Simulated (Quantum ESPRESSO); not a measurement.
# Carriers in CdH2 (invented, CdI2 type)

Wanted: the gap, valleys, effective masses and constant-relaxation-time transport of CdH2 (invented, CdI2 type).

Main program and level: Quantum ESPRESSO 7.5; DFT PBE, scalar-relativistic, plane waves, SG15 norm-conserving pseudopotentials.

## (1) The structure

It takes space group P-3m1 (No. 164, trigonal). Conventional cell: a = 3.323 Å, b = 3.323 Å, c = 5.614 Å, α = 90.00°, β = 90.00°, γ = 120.00°. Nearest to Cd lie 6 H at 2.35 Å. Nearest to H lie 3 Cd at 2.35 Å. Farther neighbours are not listed.

Coordinates:

```cif
data_structure
_symmetry_space_group_name_H-M 'P 1'
_symmetry_Int_Tables_number 1
_cell_length_a 3.3234
_cell_length_b 3.3234
_cell_length_c 5.6136
_cell_angle_alpha 90.000
_cell_angle_beta 90.000
_cell_angle_gamma 120.000
_cell_volume 53.69
loop_
_atom_site_label
_atom_site_type_symbol
_atom_site_fract_x
_atom_site_fract_y
_atom_site_fract_z
_atom_site_occupancy
Cd1 Cd 0.00000 0.00000 0.00000 1
H2 H 0.33333 0.66667 0.24170 1
H3 H 0.66667 0.33333 0.75830 1
```

## (2) A first look on a coarse mesh

A cheap first run: it tells metal from semiconductor and sets the mesh and the occupations of what follows.

Input file probe.in:

```
 &control
    calculation='scf',
    prefix='x',
    outdir='./tmp',
    pseudo_dir='./pseudo',
    tprnfor=.true.,
    tstress=.true.,
    verbosity='high',
 /
 &system
    ibrav=0,
    nat=3,
    ntyp=2,
    ecutwfc=60.0,
    occupations='smearing',
    smearing='gaussian',
    degauss=0.01,
 /
 &electrons
    conv_thr=1.0d-07,
    mixing_beta=0.7,
    electron_maxstep=100,
 /
ATOMIC_SPECIES
 Cd    112.4140  Cd.upf
 H       1.0080  H.upf
CELL_PARAMETERS angstrom
     3.323400575    0.000000000    0.000000000
    -1.661700287    2.878149325    0.000000000
     0.000000000    0.000000000    5.613550000
ATOMIC_POSITIONS crystal
 Cd     0.000000000   0.000000000   0.000000000
 H      0.333333333   0.666666667   0.241696000
 H      0.666666667   0.333333333   0.758304000
K_POINTS automatic
 6 6 4 0 0 0
```

Run with:

```
OMP_NUM_THREADS=1 mpirun -n 4 pw.x -nk 4 -in probe.in > probe.out
```

The log of the run:

```text
Program PWSCF v.7.5

     This program is part of the open-source Quantum ESPRESSO suite
     for quantum simulation of materials; please cite
         "P. Giannozzi et al., J. Phys.:Condens. Matter 21 395502 (2009);
         "P. Giannozzi et al., J. Phys.:Condens. Matter 29 465901 (2017);
         "P. Giannozzi et al., J. Chem. Phys. 152 154105 (2020);
     in publications or presentations arising from this work. More details at

     Message from routine setup:
     using ibrav=0 with symmetry is DISCOURAGED, use correct ibrav instead

     G-vector sticks info
     --------------------
     sticks:   dense  smooth     PW     G-vecs:    dense   smooth      PW
     Sum         649     649    199                22877    22877    3779

     Using Slab Decomposition

     bravais-lattice index     =            0
     lattice parameter (alat)  =       6.2803  a.u.
     unit-cell volume          =     362.3516 (a.u.)^3
     number of atoms/cell      =            3
     number of atomic types    =            2
     number of electrons       =        22.00
     number of Kohn-Sham states=           15
     kinetic-energy cutoff     =      60.0000  Ry
     charge density cutoff     =     240.0000  Ry
     scf convergence threshold =      1.0E-07
     mixing beta               =       0.7000
     number of iterations used =            8  plain     mixing
     Exchange-correlation= PBE
                           (   1   4   3   4   0   0   0)

     celldm(1)=   6.280317  celldm(2)=   0.000000  celldm(3)=   0.000000
     celldm(4)=   0.000000  celldm(5)=   0.000000  celldm(6)=   0.000000

     crystal axes: (cart. coord. in units of alat)
               a(1) = (   1.000000   0.000000   0.000000 )
               a(2) = (  -0.500000   0.866025   0.000000 )
               a(3) = (   0.000000   0.000000   1.689098 )

     reciprocal axes: (cart. coord. in units 2 pi/alat)
               b(1) = (  1.000000  0.577350 -0.000000 )
               b(2) = (  0.000000  1.154701  0.000000 )
               b(3) = (  0.000000 -0.000000  0.592032 )

     PseudoPot. # 1 for Cd read from file:
     ./pseudo/Cd.upf
     Pseudo is Norm-conserving, Zval = 20.0
     Using radial grid of  602 points,  6 beta functions with:
                l(1) =   0
                l(2) =   0
                l(3) =   1
                l(4) =   1
                l(5) =   2
                l(6) =   2

     PseudoPot. # 2 for H  read from file:
     ./pseudo/H.upf
     Pseudo is Norm-conserving, Zval =  1.0
     Using radial grid of  602 points,  2 beta functions with:
                l(1) =   0
                l(2) =   0

     atomic species   valence    mass     pseudopotential
     Cd               20.00   112.41400     Cd( 1.00)
     H                 1.00     1.00800     H ( 1.00)

     12 Sym. Ops., with inversion, found

                                    s                        frac. trans.

      isym =  1     identity

 cryst.   s( 1) = (     1          0          0      )
                  (     0          1          0      )
                  (     0          0          1      )

 cart.    s( 1) = (  1.0000000  0.0000000  0.0000000 )
                  (  0.0000000  1.0000000  0.0000000 )
                  (  0.0000000  0.0000000  1.0000000 )

      isym =  2     180 deg rotation - cart. axis [1,0,0]

 cryst.   s( 2) = (     1          0          0      )
                  (    -1         -1          0      )
                  (     0          0         -1      )

 cart.    s( 2) = (  1.0000000 -0.0000000  0.0000000 )
                  (  0.0000000 -1.0000000  0.0000000 )
                  (  0.0000000  0.0000000 -1.0000000 )

      isym =  3     120 deg rotation - cryst. axis [0,0,1]

 cryst.   s( 3) = (     0          1          0      )
                  (    -1         -1          0      )
                  (     0          0          1      )

 cart.    s( 3) = ( -0.5000000 -0.8660254  0.0000000 )
                  (  0.8660254 -0.5000000  0.0000000 )
                  (  0.0000000  0.0000000  1.0000000 )

      isym =  4     120 deg rotation - cryst. axis [0,0,-1]

 cryst.   s( 4) = (    -1         -1          0      )
                  (     1          0          0      )
                  (     0          0          1      )

 cart.    s( 4) = ( -0.5000000  0.8660254  0.0000000 )
                  ( -0.8660254 -0.5000000  0.0000000 )
                  (  0.0000000  0.0000000  1.0000000 )

      isym =  5     180 deg rotation - cryst. axis [0,1,0]

 cryst.   s( 5) = (    -1         -1          0      )
[...]
cart.    s( 5) = ( -0.5000000 -0.8660254  0.0000000 )
[...]
isym =  6     180 deg rotation - cryst. axis [1,1,0]

 cryst.   s( 6) = (     0          1          0      )
[...]
cart.    s( 6) = ( -0.5000000  0.8660254  0.0000000 )
[...]
isym =  7     inversion

 cryst.   s( 7) = (    -1          0          0      )
[...]
cart.    s( 7) = ( -1.0000000 -0.0000000  0.0000000 )
[...]
isym =  8     inv. 180 deg rotation - cart. axis [1,0,0]

 cryst.   s( 8) = (    -1          0          0      )
[...]
cart.    s( 8) = ( -1.0000000  0.0000000  0.0000000 )
[...]
isym =  9     inv. 120 deg rotation - cryst. axis [0,0,1]

 cryst.   s( 9) = (     0         -1          0      )
[...]
cart.    s( 9) = (  0.5000000  0.8660254  0.0000000 )
[...]
isym = 10     inv. 120 deg rotation - cryst. axis [0,0,-1]

 cryst.   s(10) = (     1          1          0      )
[...]
cart.    s(10) = (  0.5000000 -0.8660254  0.0000000 )
[...]
isym = 11     inv. 180 deg rotation - cryst. axis [0,1,0]

 cryst.   s(11) = (     1          1          0      )
                  (     0         -1          0      )
                  (     0          0          1      )

 cart.    s(11) = (  0.5000000  0.8660254  0.0000000 )
                  (  0.8660254 -0.5000000  0.0000000 )
                  (  0.0000000  0.0000000  1.0000000 )

      isym = 12     inv. 180 deg rotation - cryst. axis [1,1,0]

 cryst.   s(12) = (     0         -1          0      )
                  (    -1          0          0      )
                  (     0          0          1      )

 cart.    s(12) = (  0.5000000 -0.8660254  0.0000000 )
                  ( -0.8660254 -0.5000000  0.0000000 )
                  (  0.0000000  0.0000000  1.0000000 )

   Cartesian axes

[...]
k = 0.0000-0.5774-0.2960 (  2856 PWs)   bands (ev):

[...]
occupation numbers
[...]
k = 0.1667 0.2887 0.0000 (  2840 PWs)   bands (ev):

[...]
occupation numbers
[...]
k = 0.1667 0.2887 0.1480 (  2835 PWs)   bands (ev):

[...]
occupation numbers
[...]
k = 0.1667 0.2887-0.2960 (  2844 PWs)   bands (ev):

[...]
occupation numbers
[...]
k = 0.1667 0.4811 0.0000 (  2849 PWs)   bands (ev):

[...]
occupation numbers
[...]
k = 0.1667 0.4811 0.1480 (  2848 PWs)   bands (ev):

[...]
occupation numbers
[...]
k = 0.1667 0.4811-0.2960 (  2846 PWs)   bands (ev):

[...]
occupation numbers
[...]
k = 0.3333 0.5774 0.0000 (  2850 PWs)   bands (ev):

[...]
occupation numbers
[...]
k = 0.3333 0.5774 0.1480 (  2850 PWs)   bands (ev):

[...]
occupation numbers
[...]
k = 0.3333 0.5774-0.2960 (  2832 PWs)   bands (ev):

   -98.3248 -59.3520 -59.3520 -59.3280  -4.2640  -4.2640  -4.1025  -4.1025
    -3.9094   2.6970   2.6970   4.9514   8.2624   8.2624   8.9933

     occupation numbers
     1.0000   1.0000   1.0000   1.0000   1.0000   1.0000   1.0000   1.0000
     1.0000   1.0000   1.0000   0.0000   0.0000   0.0000   0.0000

          k = 0.0000 0.1925-0.1480 (  2840 PWs)   bands (ev):

   -98.3253 -59.3466 -59.3445 -59.3290  -4.3759  -4.2234  -4.1165  -4.0226
    -3.9001  -2.0224   1.4801   7.7179  10.8934  12.4769  14.5227

     occupation numbers
     1.0000   1.0000   1.0000   1.0000   1.0000   1.0000   1.0000   1.0000
     1.0000   1.0000   1.0000   0.0000   0.0000   0.0000   0.0000

          k = 0.0000 0.3849-0.1480 (  2846 PWs)   bands (ev):

   -98.3250 -59.3524 -59.3460 -59.3284  -4.5568  -4.2472  -3.9786  -3.9396
    -3.8586  -0.5926   2.6685   7.0080   8.0083  11.2941  12.8604

     occupation numbers
     1.0000   1.0000   1.0000   1.0000   1.0000   1.0000   1.0000   1.0000
     1.0000   1.0000   1.0000   0.0000   0.0000   0.0000   0.0000

          k =-0.1667 0.4811-0.1480 (  2848 PWs)   bands (ev):

   -98.3248 -59.3539 -59.3483 -59.3281  -4.4978  -4.2628  -4.0408  -3.9737
    -3.8308   0.8574   3.0643   5.8983   7.6336   9.9851  11.0155

     occupation numbers
     1.0000   1.0000   1.0000   1.0000   1.0000   1.0000   1.0000   1.0000
     1.0000   1.0000   1.0000   0.0000   0.0000   0.0000   0.0000

     the Fermi energy is     3.8045 ev

!    total energy              =    -313.07544506 Ry
     estimated scf accuracy    <          6.1E-09 Ry
     smearing contrib. (-TS)   =      -0.00000000 Ry
     internal energy E=F+TS    =    -313.07544506 Ry

     The total energy is F=E-TS. E is the sum of the following terms:
     one-electron contribution =    -275.41116141 Ry
     hartree contribution      =     134.89208012 Ry
     xc contribution           =     -28.89825258 Ry
     ewald contribution        =    -143.65811120 Ry

     convergence has been achieved in   7 iterations

     Forces acting on atoms (cartesian axes, Ry/au):

     atom    1 type  1   force =     0.00000000   -0.00000000    0.00000000
     atom    2 type  2   force =    -0.00000000   -0.00000000   -0.04103683
     atom    3 type  2   force =     0.00000000    0.00000000    0.04103683
     The non-local contrib.  to forces
     atom    1 type  1   force =     0.00000000    0.00000000    0.00000000
     atom    2 type  2   force =     0.00000000    0.00000000   -0.01059630
     atom    3 type  2   force =     0.00000000   -0.00000000    0.01059630
     The ionic contribution  to forces
     atom    1 type  1   force =     0.00000000   -0.00000000   -0.00000000
     atom    2 type  2   force =     0.00000000   -0.00000000    2.86388707
     atom    3 type  2   force =    -0.00000000    0.00000000   -2.86388707
     The local contribution  to forces
     atom    1 type  1   force =    -0.00000000   -0.00000000    0.00000000
     atom    2 type  2   force =     0.00000000   -0.00000000   -2.89432962
     atom    3 type  2   force =    -0.00000000    0.00000000    2.89432962
     The core correction contribution to forces
     atom    1 type  1   force =     0.00000000    0.00000000    0.00000000
     atom    2 type  2   force =     0.00000000    0.00000000    0.00000000
     atom    3 type  2   force =     0.00000000    0.00000000    0.00000000
     The Hubbard contrib.    to forces
     atom    1 type  1   force =     0.00000000    0.00000000    0.00000000
     atom    2 type  2   force =     0.00000000    0.00000000    0.00000000
     atom    3 type  2   force =     0.00000000    0.00000000    0.00000000
     The SCF correction term to forces
     atom    1 type  1   force =    -0.00000000    0.00000000   -0.00000000
     atom    2 type  2   force =     0.00000000   -0.00000000    0.00000202
     atom    3 type  2   force =    -0.00000000    0.00000000   -0.00000202

     Total force =     0.058035     Total SCF correction =     0.000003

     Computing stress (Cartesian axis) and pressure

          total   stress  (Ry/bohr**3)                   (kbar)     P=      -78.93
  -0.00050721   0.00000000   0.00000000          -74.61        0.00        0.00
   0.00000000  -0.00050721   0.00000000            0.00      -74.61        0.00
   0.00000000   0.00000000  -0.00059534            0.00        0.00      -87.58

     kinetic stress (kbar)  26098.32     -0.00      0.00
                               -0.00  26098.32      0.00
                                0.00      0.00  26179.19

     local   stress (kbar) -47443.66     -0.00     -0.00
                               -0.00 -47443.66      0.00
                               -0.00      0.00  46186.74

     nonloc. stress (kbar)  -5077.19      0.00     -0.00
                                0.00  -5077.19      0.00
                               -0.00      0.00  -5079.24

     hartree stress (kbar)  32274.47      0.00      0.00
                                0.00  32274.47     -0.00
                                0.00     -0.00  -9786.36

     exc-cor stress (kbar)  -3703.52      0.00     -0.00
                                0.00  -3703.52      0.00
                               -0.00      0.00  -3712.61

     corecor stress (kbar)      0.00      0.00      0.00
                                0.00      0.00      0.00
                                0.00      0.00      0.00

     ewald   stress (kbar)  -2223.03     -0.00      0.00
                               -0.00  -2223.03     -0.00
                                0.00     -0.00 -53875.30

     hubbard stress (kbar)      0.00      0.00      0.00
                                0.00      0.00      0.00
                                0.00      0.00      0.00

     DFT-D   stress (kbar)      0.00      0.00      0.00
[...]
XDM     stress (kbar)      0.00      0.00      0.00
[...]
dft-nl  stress (kbar)      0.00      0.00      0.00
                                0.00      0.00      0.00
                                0.00      0.00      0.00

     TS-vdW  stress (kbar)      0.00      0.00      0.00
                                0.00      0.00      0.00
                                0.00      0.00      0.00

     MDB     stress (kbar)      0.00      0.00      0.00
                                0.00      0.00      0.00
                                0.00      0.00      0.00

     3D-RISM stress (kbar)      0.00      0.00      0.00
                                0.00      0.00      0.00
                                0.00      0.00      0.00

     Writing all to output data dir ./tmp/x.save/ :
     XML data file, charge density, pseudopotentials, collected wavefunctions

   JOB DONE.
```

The job ended after 4.1 s (4 MPI ranks of Arm Neoverse V1, shared host; peak memory 0.08 GiB; 16 s of CPU time).

A gap read on the k-mesh alone can miss the band edges.

Numbers from this step:

- free energy: -4259.6084 eV
- energy per atom: -1419.8695 eV
- volume per atom: 17.90 Å³
- pressure: -7.893 GPa
- gap on the ground-state mesh: 1.657 eV

Force by atom:

| atom | x (eV/Å) | y (eV/Å) | z (eV/Å) | size |
| --- | --- | --- | --- | --- |
| Cd1 | 0.00 | 0.00 | 0.00 | 0.00 |
| H2 | 0.00 | 0.00 | -1.06 | 1.06 |
| H3 | 0.00 | 0.00 | 1.06 | 1.06 |

The cell starts stretched (-7.9 GPa), and the mesh shows a gap of 1.66 eV.

[end of part 1 of 6]

[Launcher and loader lines and one remark on files are left out of these logs.]

[Logs are printed without paths, hosts, clocks, repeated set-up lines and the standing remarks that a program may print on its own settings, such as how far it seeks lower states.]

[Hosts, paths, dates, database ids (printed as entryN), source tags and the programs' standing remarks are cut or masked in the printed files.]
